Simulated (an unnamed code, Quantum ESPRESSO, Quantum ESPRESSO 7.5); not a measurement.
**1T-ZnCl2, 1 layer: simulated STM images**

Aim: filled- and empty-state images of 1T-ZnCl2, 1 layer in the Tersoff-Hamann picture.

Program: Quantum ESPRESSO 7.5. Level of theory: plane-wave DFT, PBEsol, GBRV ultrasoft pseudopotentials (geometry and cross-check by the unnamed code with PAW datasets; geometry under PBE). Results are calculated unless marked as measured.

## 1. The structure

The cell holds 3 atoms: 2 Cl and 1 Zn. Its edges and angles: a = 3.064 Å, b = 3.064 Å, c = 18.612 Å, α = 90.0°, β = 90.0°, γ = 120.0°. It derives from ZnCl2. Vacuum lies along c.

This sheet is a model structure: its symmetry is held, and its stability is not tested here.

## 2. Geometry from the unnamed code

The geometry comes first, from a plane-wave PAW code, so that the later runs on this slab share one structure.

File input.yaml:

```yaml
crystal:
  lattice:
    - [3.064394, 0.0, 0.0]
    - [-1.532197, 2.6538430512, 0.0]
    - [0.0, 0.0, 18.6118428776]
  atoms:
    - { symbol: Cl, position: [0.6666666667, 0.3333333333, 0.4298338457] }
    - { symbol: Zn, position: [0.0, 0.0, 0.5] }
    - { symbol: Cl, position: [0.3333333333, 0.6666666667, 0.5701661543] }
kpoints:
  mp_grid: { grid: [12, 12, 1] }
hamiltonian:
  xc: pbe
scf:
  occupations: { method: fermi_dirac, width: 0.05 }
  convergence: { dr2_threshold: 1.0e-08 }
relax:
  f_tol: 0.02
output:
  write_potential: true
  write_density: true
  volumetric_format: npy
```

Run with:

```
$ dft run input.yaml --threads 2 --pin off --max-ram 4096MiB --backend cpu --events-out ev --progress --plain --runs-dir out
```

Numbers of over 12 decimals in the logs are rounded to 6 here.

What it wrote:

```text
Engine: dft, x86_64-unknown-linux-gnu
Pseudopotentials: kind: paw
Pseudopotential: Cl, paw, valence charge 7, recommended cutoff 420 eV (normal), Cl.paw
Pseudopotential: Zn, paw, valence charge 12, recommended cutoff 420 eV (normal), Zn.paw
Functional definition: PBE
  parameter kappa = 0.804
  parameter beta = 0.066725
  exchange = pbe_x(kappa = kappa, mu = beta*pi^2/3)
  correlation = pbe_c(beta = beta)
Crystal: 3 atoms, lattice volume = 151.359 Å³
Basis set: ecut = 420 eV, 2931 PW (Γ), exchange–correlation on 48×48×250 points (8 copies of the dense FFT grid, shifted against one another)
Bands: 17, of which v1, the nominal top of the filled ones, is band 13 counted from 1 (12 counted from 0)
Symmetry: 12 space group operations
Space group: P-3m1 (ITA 164), of the structure as read, at distance tolerance 5.3e-5 Å
k-points: 19 of 144
Non-local potential: Cl, projectors of the file, l = 0: 2, l = 1: 2, l = 2: 2
Non-local potential: Zn, projectors of the file, l = 0: 2, l = 1: 2, l = 2: 3, l = 3: 1
PAW form: soft (Blöchl's): semilocal exchange-correlation on the pseudo side does not see the compensation charge
PAW one-centre angular grid: Cl, 110 points (default); XC on 64 Gauss nodes
PAW one-centre angular grid: Zn, 590 points (default); XC on 64 Gauss nodes
Initial density: superposition of atomic densities (neutral atoms: chi_scale 0, normalization atom), corrected by the library's trained network
Initial wavefunctions: pseudopotential atomic-orbital guess
Functional: x = pbe(κ = 0.804, μ = 0.219515), c = pbe(β = 0.066725)
SCF iter   1: F=—  HF=-5479.040485 eV  |F-HF|=—  |Δ(HF+E_count)|=         —  Δρ=3.38e-3  dr2=2.20e-2  ethr=1.77e-3  ⟨swp⟩=10.2  Hψ=2553  notcnv=0
preconditioner: auto → none  [insulator: Δε(μ)=4.676 eV  Ē_g=13.497 eV  σ=0.050 eV  W_gap=1.00  n_scr=12 (ndim 8)  ℏωp=15.4 eV  f_vac=0.677  D(μ)=0.00/eV (n_scr^D=0)  ε∞_Penn≈2.3]
SCF iter   2: F=—  HF=-5479.037846 eV  |F-HF|=—  |Δ(HF+E_count)|=   2.64e-3  Δρ=2.07e-3  dr2=1.40e-2  ethr=8.47e-5  ⟨swp⟩=3.7  Hψ=995  notcnv=0
SCF iter   3: F=—  HF=-5479.033376 eV  |F-HF|=—  |Δ(HF+E_count)|=   4.47e-3  Δρ=5.58e-4  dr2=2.90e-4  ethr=5.38e-5  ⟨swp⟩=2.1  Hψ=581  notcnv=0
SCF iter   4: F=—  HF=-5479.033510 eV  |F-HF|=—  |Δ(HF+E_count)|=   1.35e-4  Δρ=8.29e-5  dr2=2.62e-5  ethr=1.11e-6  ⟨swp⟩=2.6  Hψ=620  notcnv=0
SCF iter   5: F=—  HF=-5479.033513 eV  |F-HF|=—  |Δ(HF+E_count)|=   2.47e-6  Δρ=5.70e-5  dr2=3.64e-6  ethr=1.01e-7  ⟨swp⟩=2.1  Hψ=562  notcnv=0
SCF iter   6: F=—  HF=-5479.033487 eV  |F-HF|=—  |Δ(HF+E_count)|=   2.61e-5  Δρ=1.14e-5  dr2=9.94e-8  ethr=1.40e-8  ⟨swp⟩=2.3  Hψ=585  notcnv=0
SCF iter   7: F=-5479.033487 eV  HF=-5479.033487 eV  |F-HF|=2.46e-8  |Δ(HF+E_count)|=   3.18e-7  Δρ=2.68e-6  dr2=6.09e-9  ethr=3.85e-11  ⟨swp⟩=11.1  Hψ=2694  notcnv=0
SCF 1 converged in 7 iterations: F = -5479.033487 eV  dr2 = 6.09e-9
  greatest PAW one-centre occupation: 0.991 electrons in one spin orbital (limit 2), on the Zn atom at site 1 (counted from 0), in its partial waves of l = 2
relax step   1: F+E_penalty+E_count = -5479.03348715 eV  Δ(F+E_penalty+E_count) = +0.000e0 eV  max|allowed force component| = 3.898e0 eV/Å  Δτ_max = 0.0000 Å  (7 SCF iters, accepted)
Initial density: handed on by an earlier stage of this run
Initial wavefunctions: those handed on with the density
iter 1 solved again at ethr=5.38e-4 eV; its pass at ethr=3.10e-3 eV (dr2=1.40e-1 eV) is discarded
SCF iter   1: F=—  HF=-5479.928941 eV  |F-HF|=—  |Δ(HF+E_count)|=         —  Δρ=6.96e-3  dr2=1.17e-1  ethr=5.38e-4  ⟨swp⟩=1.6  Hψ=1954  notcnv=0
preconditioner: auto → none  [insulator: Δε(μ)=4.187 eV  Ē_g=12.902 eV  σ=0.050 eV  W_gap=1.00  n_scr=12 (ndim 8)  ℏωp=15.4 eV  f_vac=0.658  D(μ)=0.00/eV (n_scr^D=0)  ε∞_Penn≈2.4]
SCF iter   2: F=—  HF=-5479.912291 eV  |F-HF|=—  |Δ(HF+E_count)|=   1.67e-2  Δρ=4.21e-3  dr2=6.32e-2  ethr=4.49e-4  ⟨swp⟩=4.3  Hψ=785  notcnv=0
SCF iter   3: F=—  HF=-5479.897353 eV  |F-HF|=—  |Δ(HF+E_count)|=   1.49e-2  Δρ=1.92e-3  dr2=3.95e-3  ethr=2.43e-4  ⟨swp⟩=2.8  Hψ=654  notcnv=0
SCF iter   4: F=—  HF=-5479.896537 eV  |F-HF|=—  |Δ(HF+E_count)|=   8.16e-4  Δρ=6.25e-4  dr2=2.68e-4  ethr=1.52e-5  ⟨swp⟩=2.8  Hψ=571  notcnv=0
SCF iter   5: F=—  HF=-5479.896517 eV  |F-HF|=—  |Δ(HF+E_count)|=   1.97e-5  Δρ=1.91e-4  dr2=2.20e-5  ethr=1.03e-6  ⟨swp⟩=2.1  Hψ=555  notcnv=0
SCF iter   6: F=—  HF=-5479.896513 eV  |F-HF|=—  |Δ(HF+E_count)|=   4.62e-6  Δρ=5.18e-5  dr2=1.92e-6  ethr=8.45e-8  ⟨swp⟩=3.2  Hψ=687  notcnv=0
SCF iter   7: F=—  HF=-5479.896487 eV  |F-HF|=—  |Δ(HF+E_count)|=   2.64e-5  Δρ=9.94e-6  dr2=1.02e-7  ethr=7.38e-9  ⟨swp⟩=2.3  Hψ=561  notcnv=0
SCF iter   8: F=-5479.896486 eV  HF=-5479.896486 eV  |F-HF|=4.34e-9  |Δ(HF+E_count)|=   3.52e-8  Δρ=2.49e-6  dr2=5.12e-9  ethr=3.85e-11  ⟨swp⟩=10.7  Hψ=2610  notcnv=0
SCF 2 converged in 8 iterations: F = -5479.896486 eV  dr2 = 5.12e-9
relax step   2: F+E_penalty+E_count = -5479.89648647 eV  Δ(F+E_penalty+E_count) = -8.630e-1 eV  max|allowed force component| = 1.225e0 eV/Å  Δτ_max = 0.1740 Å  (8 SCF iters, accepted)
SCF iter   1: F=—  HF=-5480.033093 eV  |F-HF|=—  |Δ(HF+E_count)|=         —  Δρ=3.92e-3  dr2=5.09e-2  ethr=1.20e-3  ⟨swp⟩=4.4  Hψ=1227  notcnv=0
preconditioner: auto → none  [insulator: Δε(μ)=3.741 eV  Ē_g=12.581 eV  σ=0.050 eV  W_gap=1.00  n_scr=12 (ndim 8)  ℏωp=15.4 eV  f_vac=0.649  D(μ)=0.00/eV (n_scr^D=0)  ε∞_Penn≈2.5]
SCF iter   2: F=—  HF=-5480.030999 eV  |F-HF|=—  |Δ(HF+E_count)|=   2.09e-3  Δρ=2.96e-3  dr2=4.42e-2  ethr=1.96e-4  ⟨swp⟩=3.7  Hψ=927  notcnv=0
SCF iter   3: F=—  HF=-5480.020668 eV  |F-HF|=—  |Δ(HF+E_count)|=   1.03e-2  Δρ=1.15e-3  dr2=1.04e-3  ethr=1.70e-4  ⟨swp⟩=2.5  Hψ=497  notcnv=0
SCF iter   4: F=—  HF=-5480.020558 eV  |F-HF|=—  |Δ(HF+E_count)|=   1.09e-4  Δρ=2.47e-4  dr2=7.20e-5  ethr=3.99e-6  ⟨swp⟩=2.4  Hψ=669  notcnv=0
SCF iter   5: F=—  HF=-5480.020561 eV  |F-HF|=—  |Δ(HF+E_count)|=   2.36e-6  Δρ=8.65e-5  dr2=4.54e-6  ethr=2.77e-7  ⟨swp⟩=2.6  Hψ=562  notcnv=0
SCF iter   6: F=—  HF=-5480.020545 eV  |F-HF|=—  |Δ(HF+E_count)|=   1.52e-5  Δρ=3.55e-5  dr2=2.16e-6  ethr=1.75e-8  ⟨swp⟩=2.0  Hψ=547  notcnv=0
SCF iter   7: F=—  HF=-5480.020545 eV  |F-HF|=—  |Δ(HF+E_count)|=   8.20e-7  Δρ=8.66e-6  dr2=1.97e-7  ethr=8.31e-9  ⟨swp⟩=2.0  Hψ=532  notcnv=0
SCF iter   8: F=-5480.020544 eV  HF=-5480.020544 eV  |F-HF|=1.48e-8  |Δ(HF+E_count)|=   8.42e-8  Δρ=2.06e-6  dr2=9.62e-9  ethr=3.85e-11  ⟨swp⟩=8.1  Hψ=2640  notcnv=0
SCF 3 converged in 8 iterations: F = -5480.020544 eV  dr2 = 9.62e-9
relax step   3: F+E_penalty+E_count = -5480.02054444 eV  Δ(F+E_penalty+E_count) = -1.241e-1 eV  max|allowed force component| = 1.899e-1 eV/Å  Δτ_max = 0.0899 Å  (8 SCF iters, accepted)
SCF iter   1: F=—  HF=-5480.024778 eV  |F-HF|=—  |Δ(HF+E_count)|=         —  Δρ=9.29e-4  dr2=2.82e-3  ethr=1.04e-4  ⟨swp⟩=3.7  Hψ=1025  notcnv=0
preconditioner: auto → none  [insulator: Δε(μ)=3.580 eV  Ē_g=12.537 eV  σ=0.050 eV  W_gap=1.00  n_scr=12 (ndim 8)  ℏωp=15.4 eV  f_vac=0.648  D(μ)=0.00/eV (n_scr^D=0)  ε∞_Penn≈2.5]
SCF iter   2: F=—  HF=-5480.024606 eV  |F-HF|=—  |Δ(HF+E_count)|=   1.72e-4  Δρ=6.80e-4  dr2=2.35e-3  ethr=1.09e-5  ⟨swp⟩=2.9  Hψ=783  notcnv=0
SCF iter   3: F=—  HF=-5480.024065 eV  |F-HF|=—  |Δ(HF+E_count)|=   5.41e-4  Δρ=2.68e-4  dr2=5.84e-5  ethr=9.06e-6  ⟨swp⟩=2.0  Hψ=414  notcnv=0
SCF iter   4: F=—  HF=-5480.024057 eV  |F-HF|=—  |Δ(HF+E_count)|=   8.05e-6  Δρ=5.87e-5  dr2=1.80e-6  ethr=2.25e-7  ⟨swp⟩=2.1  Hψ=564  notcnv=0
SCF iter   5: F=—  HF=-5480.024032 eV  |F-HF|=—  |Δ(HF+E_count)|=   2.54e-5  Δρ=1.99e-5  dr2=1.83e-7  ethr=6.93e-9  ⟨swp⟩=2.1  Hψ=542  notcnv=0
SCF iter   6: F=—  HF=-5480.024032 eV  |F-HF|=—  |Δ(HF+E_count)|=   1.13e-7  Δρ=5.43e-6  dr2=2.97e-8  ethr=7.03e-10  ⟨swp⟩=2.1  Hψ=558  notcnv=0
SCF iter   7: F=-5480.024032 eV  HF=-5480.024032 eV  |F-HF|=6.71e-10  |Δ(HF+E_count)|=   1.58e-8  Δρ=6.04e-7  dr2=5.03e-10  ethr=3.85e-11  ⟨swp⟩=9.7  Hψ=2349  notcnv=0
SCF 4 converged in 7 iterations: F = -5480.024032 eV  dr2 = 5.03e-10
  greatest PAW one-centre occupation: 0.990 electrons in one spin orbital (limit 2), on the Zn atom at site 1 (counted from 0), in its partial waves of l = 2
relax step   4: F+E_penalty+E_count = -5480.02403166 eV  Δ(F+E_penalty+E_count) = -3.487e-3 eV  max|allowed force component| = 1.962e-2 eV/Å  Δτ_max = 0.0207 Å  (7 SCF iters, accepted)
NSCF: frozen V_eff on 19 k-points
the band table was solved once a step of the walk had ended and its energy, with any forces and stress, was formed, with the checks that follow a solve (2182 applications of the Hamiltonian). They found nothing against the state; the energy, forces and stress were not computed again (output.eigenvalues in the input reference)
SCF converged after 7 iterations
Free energy (F): -5480.024032 eV
Harris-Foulkes:  -5480.024032 eV  (|F-HF|=6.71e-10)
Internal energy: -5480.024032 eV  (E = F + TS)
E sigma→0 (E₀):  -5480.024032 eV
Fermi energy:    -0.040200 eV
--- Per-component energies (eV) ---
  E_band       = -205.037188
  E_kinetic    = 459.948160
  E_local      = -15701.308223  (includes V_loc(G=0)·N_el)
  E_nonlocal   = 676.527453
  E_hartree    = 7527.773837
  E_xc         = -353.139638
  E_vxc        = -298.534751  (∫ρ·V_xc dr)
  E_paw        = -3150.458853  (= ΣΔE_a)
  E_vpaw       = -397.216402  (= ΣTr[D̂ρ^β])
  E_aug_tail   = -0.000171  (compensation charges beyond the density's cutoff)
  E_ewald      = 5060.633403
  E_smearing   = -0.000000  (= −TS)
  E_closure    = -0.000000  (closes the sum)
  Σ components = -5480.024032   (vs F -5480.024032, Δ=0.00e0)
--- Forces (eV/Å), atoms counted from 1 ---
  atom   1  Cl     0.00000000    -0.00000000     0.01962494
  atom   2  Zn     0.00000000    -0.00000000     0.00000000
  atom   3  Cl     0.00000000     0.00000000    -0.01962494
  max |Σ_I F_I| component: 1.85e-17 eV/Å
--- Band table (eV; the first three rows and the last of 19) ---
  k-point 0: bands = [... 9 lower, -2.2143, -2.2143, -1.8230, -1.8230, 2.0121, 4.1220, 4.3550, 5.4061]
  k-point 1: bands = [... 9 lower, -2.6930, -2.3215, -2.2632, -1.8936, 2.2254, 4.2653, 4.4833, 5.5089]
  k-point 2: bands = [... 9 lower, -3.7641, -3.2535, -2.6112, -2.0652, 2.6228, 4.6414, 4.8111, 5.7379]
  k-point 18: bands = [... 9 lower, -5.7927, -5.7927, -3.7846, -3.7846, 2.4534, 4.5093, 4.5093, 7.4975]
--- Relaxed structure (4 steps of the walk, 4 accepted, 0 SCFs on fresh bases) ---
  F+E_penalty+E_count = -5480.02403166 eV   max|allowed force component| = 1.962e-2 eV/Å
  atoms:
    - { symbol: Cl, position: [0.666667, 0.333333, 0.414545] }
    - { symbol: Zn, position: [0, 0, 0.5] }
    - { symbol: Cl, position: [0.333333, 0.666667, 0.585455] }
```

The job ended after 1.9 s (2 threads of AMD EPYC 9R45, shared host; peak memory 0.47 GiB; 3.6 s of CPU time).

Step by step:

```
step  energy less that of the first step (eV)  largest force component (eV/Å)
   1                                   0.0000                          3.8977
   2                                  -0.8630                          1.2249
   3                                  -0.9871                          0.1899
   4                                  -0.9905                          0.0196
```

The atoms that moved most (Å):

```
atom     dx     dy      dz  length
 Cl1  0.000  0.000  -0.285   0.285
 Cl3  0.000  0.000   0.285   0.285
```

Final coordinates:

```xyz
3
Lattice="3.0644 0.0000 0.0000 -1.5322 2.6538 0.0000 0.0000 0.0000 18.6118" Properties=species:S:1:pos:R:3
Cl    1.5322    0.8846    7.7155
Zn    0.0000    0.0000    9.3059
Cl    0.0000    1.7692   10.8964
```

The relaxation lowers the energy by 330 meV an atom.

Read from the output:

- free energy: -5480.0240 eV
- Fermi energy: -0.04020 eV
- gap by band count: 3.561 eV
- symmetry operations: 12

[end of part 1 of 3]

[Logs are printed without paths, hosts, clocks, repeated set-up lines and the standing remarks that a program may print on its own settings, such as how far it seeks lower states.]

[Hosts, paths, dates, database ids (printed as entryN), source tags and the programs' standing remarks are cut or masked in the printed files.]

[Maps of the electrostatic potential energy from the unnamed code leave out the sawtooth potential of an applied field or a dipole correction, so their vacuum need not be flat; planar profiles and work functions include it.]
